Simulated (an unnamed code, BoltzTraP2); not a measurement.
# Li3TeBr (invented, antiperovskite type): band edges, effective masses and transport, part 2 of 4

How do electrons and holes move in Li3TeBr (invented, antiperovskite type)? Find the band edges, their curvature and the transport coefficients against doping.

unnamed code; DFT PBEsol, scalar-relativistic, plane waves, PAW.

So far, gap on the ground-state mesh (eV): step 2 (a first look on a coarse mesh) 2.39; step 3 (relaxing cell and atoms, k-mesh 6×6×6, smearing width 0.02 eV) 3.10. The relaxed cell has a = 5.157 Å (conventional setting).

## 5. Tight relaxation

The runs that follow take small differences, which need a base closer to rest than an ordinary relaxation gives.

input.yaml reads:

```yaml
crystal:
  lattice:
    - [5.1574818839, 0.0, 0.0]
    - [0.0, 5.1574818839, 0.0]
    - [0.0, 0.0, 5.1574818839]
  atoms:
    - { symbol: Br, position: [0.0, 0.0, 0.0] }
    - { symbol: Te, position: [0.5, 0.5, 0.5] }
    - { symbol: Li, position: [0.5, 0.5, 0.0] }
    - { symbol: Li, position: [0.5, 0.0, 0.5] }
    - { symbol: Li, position: [0.0, 0.5, 0.5] }
kpoints:
  mp_grid: { grid: [6, 6, 6] }
hamiltonian:
  xc: pbesol
scf:
  occupations: { method: fixed }
output:
  forces: true
  stress: true
  eigenvalues: true
relax:
  adjacent_minimum: "off"
  f_tol: 0.001
  max_steps: 60
  cell: { stress_tol: 0.01 }
```

Run with:

```sh
$ dft run input.yaml --threads 4 --pin off --max-ram 9216MiB --backend cpu --events-out ev --progress --plain --runs-dir out
```

Numbers of over 12 decimals in the logs are rounded to 6 here.

Output:

```text
[...]
Crystal: 5 atoms, lattice volume = 137.187 Å³
Basis set: ecut = 420 eV, 2721 PW (Γ), exchange–correlation on 72×72×72 points (8 copies of the dense FFT grid, shifted against one another)
Bands: 21, of which v1, the nominal top of the filled ones, is band 16 counted from 1 (15 counted from 0)
Symmetry: 48 space group operations
[...]
k-points: 20 of 216
[...]
--- Relaxed structure (2 steps of the walk, 2 accepted, 1 SCFs on fresh bases) ---
[...]
cell:  # Å, volume = 137.0719 Å³
    - [5.156039, 0, 0]
    - [0, 5.156039, 0]
    - [0, 0, 5.156039]
  atoms:
    - { symbol: Br, position: [0, 0, 0] }
    - { symbol: Te, position: [0.5, 0.5, 0.5] }
    - { symbol: Li, position: [0.5, 0.5, 0] }
    - { symbol: Li, position: [0.5, 0, 0.5] }
    - { symbol: Li, position: [0, 0.5, 0.5] }
[key lines of the parts left out:]
SCF converged after 5 iterations
Free energy (F): -10251.774714 eV
Fermi energy:    1.277191 eV
P = ⅓ Tr σ = -0.0045 GPa (-0.045 kbar)
```

Elapsed: 1.3 s, on 4 threads of AMD EPYC 9R45 (Zen 5), shared host; peak memory 0.52 GiB.

Little changed from the start: no atom moved by 0.005 Å and no cell edge by 0.1 %.

Numbers from this step:

* pressure: -0.004513 GPa
* volume per atom: 27.41 Å³
* gap on the ground-state mesh: 3.103 eV

## 6. Bands over the whole zone

Transport needs the bands over the whole zone. They are solved at fixed density on 10×10×10 points, with empty bands.

input.yaml reads:

```yaml
crystal:
  lattice:
    - [5.156038586, 0.0, 0.0]
    - [0.0, 5.156038586, 0.0]
    - [0.0, 0.0, 5.156038586]
  atoms:
    - { symbol: Br, position: [0.0, 0.0, 0.0] }
    - { symbol: Te, position: [0.5, 0.5, 0.5] }
    - { symbol: Li, position: [0.5, 0.5, 0.0] }
    - { symbol: Li, position: [0.5, 0.0, 0.5] }
    - { symbol: Li, position: [0.0, 0.5, 0.5] }
kpoints:
  mp_grid: { grid: [6, 6, 6] }
  band_path:
    path:
      - [[0.0, 0.0, 0.0], [0.0, 0.5, 0.0], [0.5, 0.5, 0.0], [0.0, 0.0, 0.0], [0.5, 0.5, 0.5], [0.0, 0.5, 0.0]]
      - [[0.5, 0.5, 0.5], [0.5, 0.5, 0.0]]
    npoints: 8
hamiltonian:
  xc: pbesol
scf:
  occupations: { method: gaussian, width: 0.01 }
  n_extra_bands: 11
output:
  eigenvalues: true
  boltztrap: { nscf_kmesh: [10, 10, 10] }
checkpoint:
  read: start.run
  write: ck
  compress: false
  write_wavefunctions: false
  write_every: 100000
```

Output:

```text
Warning: checkpoint.read: basis.xc_grid differs: saved 2, current 1 (points along each axis for each point of the dense box; where the key is left out runs that use forces, runs that use the stress, dielectric runs by a finite field, finite-displacement phonons, runs of phonons.displacement_patterns under a GGA or a meta-GGA, phonons by method: dfpt, dielectric runs by the response, runs on support functions, runs on [...]
[...]
Crystal: 5 atoms, lattice volume = 137.072 Å³
Basis set: ecut = 420 eV, 2721 PW (Γ)
Bands: 27, of which v1, the nominal top of the filled ones, is band 16 counted from 1 (15 counted from 0)
Symmetry: 48 space group operations
[...]
k-points: 20 of 216
[...]
SCF iter   3: F=-10251.774801 eV  HF=-10251.774801 eV  |F-HF|=2.64e-10  |Δ(HF+E_count)|=  4.44e-10  Δρ=5.44e-7  dr2=1.34e-10  ethr=1.70e-12  ⟨swp⟩=1.0  Hψ=1272  notcnv=0
SCF 1 converged in 3 iterations: F = -10251.774801 eV  dr2 = 1.34e-10
[...]
NSCF: frozen V_eff on 50 k-points
[...]
SCF converged after 3 iterations
Free energy (F): -10251.774801 eV
[...]
Internal energy: -10251.774801 eV  (E = F + TS)
E sigma→0 (E₀):  -10251.774801 eV
Fermi energy:    2.828636 eV
[...]
--- Band table (eV; the first three rows and the last of 20) ---
  k-point 0: bands = [... 12 lower, -0.2518, 1.0438, 1.0438, 1.0438, 4.3800, 6.1636, 6.1636, 9.2483, ... 7 higher]
  k-point 1: bands = [... 12 lower, -0.1689, 0.8102, 0.9630, 0.9630, 4.8289, 6.2576, 6.4297, 8.2207, ... 7 higher]
  k-point 2: bands = [... 12 lower, 0.0592, 0.3786, 0.7357, 0.7357, 5.8461, 6.5212, 6.9612, 7.6292, ... 7 higher]
  k-point 19: bands = [... 12 lower, 0.0222, 0.3082, 0.3082, 0.3082, 6.1530, 6.1530, 6.1530, 9.0473, ... 7 higher]
```

The job ended after 1.1 s (4 threads; peak memory 0.49 GiB).

This step gave:

```yaml
free_energy: -10251.7748 eV
energy_per_atom: -2050.3550 eV
```

The electronic bands at the labelled points (eV, zero at the Fermi level of the run; v1 is the highest filled band, c1 the lowest empty one):

```
    point     v4     v3     v2     v1    c1    c2    c3    c4
        Γ  -3.08  -1.78  -1.78  -1.78  1.55  3.33  3.33  6.42
  halfway  -2.90  -2.23  -1.96  -1.96  2.47  3.54  3.88  5.04
        X  -2.52  -2.52  -2.34  -2.34  3.93  3.93  4.08  4.63
  halfway  -2.45  -2.30  -1.90  -1.89  2.44  3.84  4.16  4.45
        M  -2.38  -2.25  -1.55  -1.55  1.65  3.60  3.79  3.79
  halfway  -2.75  -2.42  -2.06  -1.68  2.58  3.61  4.26  4.46
        Γ  -3.08  -1.78  -1.78  -1.78  1.55  3.33  3.33  6.42
  halfway  -3.04  -2.02  -1.94  -1.94  2.91  3.65  3.65  4.20
        R  -2.81  -2.52  -2.52  -2.52  3.32  3.32  3.32  6.22
  halfway  -2.59  -2.52  -1.83  -1.79  2.57  3.37  3.72  4.46
        X  -2.52  -2.52  -2.34  -2.34  3.93  3.93  4.08  4.63
jump to R  -2.81  -2.52  -2.52  -2.52  3.32  3.32  3.32  6.22
  halfway  -2.56  -2.45  -1.91  -1.91  2.42  3.47  3.47  4.41
        M  -2.38  -2.25  -1.55  -1.55  1.65  3.60  3.79  3.79
```

The path shows an indirect gap of 3.10 eV (valence top at M, conduction bottom at Γ). The least direct gap is 3.20 eV.

## 7. Curvature at the band edges

The curvature is taken from levels at small steps around each extremum, in 13 directions and at two step lengths.

input.yaml, the sections that differ from step 6:

```yaml
kpoints:
  mp_grid: { grid: [6, 6, 6] }
output:
  eigenvalues: true
  eigenstates:
    kpoints:
      - [0.0, 0.0, 0.0]
      - [0.006564872, 0.0, 0.0]
      - [0.0, 0.006564872, 0.0]
      - [0.0, 0.0, 0.006564872]
      - [0.004642066, 0.004642066, 0.0]
      - [0.004642066, -0.004642066, 0.0]
      - [0.004642066, 0.0, 0.004642066]
      - [0.004642066, 0.0, -0.004642066]
      [... 151 more points cut here ...]
# crystal, hamiltonian, scf, checkpoint: as in step 6
```

Output:

```text
[...]
Crystal: 5 atoms, lattice volume = 137.072 Å³
Basis set: ecut = 420 eV, 2721 PW (Γ)
Bands: 27, of which v1, the nominal top of the filled ones, is band 16 counted from 1 (15 counted from 0)
Symmetry: 48 space group operations
[...]
k-points: 20 of 216
[...]
SCF iter   3: F=-10251.774801 eV  HF=-10251.774801 eV  |F-HF|=2.64e-10  |Δ(HF+E_count)|=  4.44e-10  Δρ=5.44e-7  dr2=1.34e-10  ethr=1.70e-12  ⟨swp⟩=1.0  Hψ=1272  notcnv=0
SCF 1 converged in 3 iterations: F = -10251.774801 eV  dr2 = 1.34e-10
[...]
SCF converged after 3 iterations
Free energy (F): -10251.774801 eV
[...]
Internal energy: -10251.774801 eV  (E = F + TS)
E sigma→0 (E₀):  -10251.774801 eV
Fermi energy:    2.828636 eV
[...]
--- Band table (eV; the first three rows and the last of 20) ---
  k-point 0: bands = [... 12 lower, -0.2518, 1.0438, 1.0438, 1.0438, 4.3800, 6.1636, 6.1636, 9.2483, ... 7 higher]
  k-point 1: bands = [... 12 lower, -0.1689, 0.8102, 0.9630, 0.9630, 4.8289, 6.2576, 6.4297, 8.2207, ... 7 higher]
  k-point 2: bands = [... 12 lower, 0.0592, 0.3786, 0.7357, 0.7357, 5.8461, 6.5212, 6.9612, 7.6292, ... 7 higher]
  k-point 19: bands = [... 12 lower, 0.0222, 0.3082, 0.3082, 0.3082, 6.1530, 6.1530, 6.1530, 9.0473, ... 7 higher]
```

Elapsed: 1.7 s, on 4 threads; peak memory 0.58 GiB.

This step gave:

| Property | Result |
| --- | --- |
| gap | 3.103 eV |
| least direct gap at the extrema | 3.198 eV |

Principal masses from central differences at 0.008 and 0.03 1/Å; none where several bands meet, where no mass tensor could be fitted or where the gap at the point is too small for a parabola. Band extrema:

```
      band  point  k1    k2    k3  valleys in the zone  degeneracy  E - E_VBM (eV)  direct gap there (eV)  m1 (m_e)  m2 (m_e)  m3 (m_e)  DOS mass of one valley (m_e)  conductivity mass (m_e)  non-parabolicity (1/eV)
conduction      Γ   0     0     0                    1           1           3.103                  3.336     0.319     0.319     0.319                         0.319                    0.319                        -
conduction      M   0  -0.5  -0.5                    3           1           3.198                  3.198     0.378     0.394     0.394                         0.389                    0.388                        -
   valence      M   0  -0.5  -0.5                    3           2               0                  3.198         -         -         -                             -                        -                        -
```

Cartesian directions of the cell. Directional masses, by row:

```
      band  point  branch from the edge  offset from the edge (eV)  m along 100 (m_e)  m along 010 (m_e)  m along 001 (m_e)  m along 110 (m_e)  m along 101 (m_e)  m along 011 (m_e)  m along 111 (m_e)
conduction      Γ                     1                          0              0.319              0.319              0.319              0.319              0.319              0.319              0.319
conduction      M                     1                          0              0.378              0.394              0.394              0.386              0.386              0.394              0.388
   valence      M                     1                          0              0.904              0.972              0.972               0.94               0.94               4.26                1.9
   valence      M                     2                          0              0.904              0.821              0.821              0.866              0.866              0.496              0.584
```

The band alignment (eV, zero at the valence-band maximum):

```
              energy (eV)
conduction Γ         3.10
conduction M         3.20
   valence M         0.00
   valence M         0.00
```

The refined gap is 3.103 eV, within a few meV of the value on the ground-state mesh. Spin–orbit coupling is left out, and with these heavy atoms it can move the edges and change the masses.

(Continued in part 3 of 4.)

[Launcher and loader lines and one remark on files are left out of these logs.]

[Logs are printed without paths, hosts, clocks, repeated set-up lines and the standing remarks that a program may print on its own settings, such as how far it seeks lower states.]

[Hosts, paths, dates, database ids (printed as entryN), source tags and the programs' standing remarks are cut or masked in the printed files.]
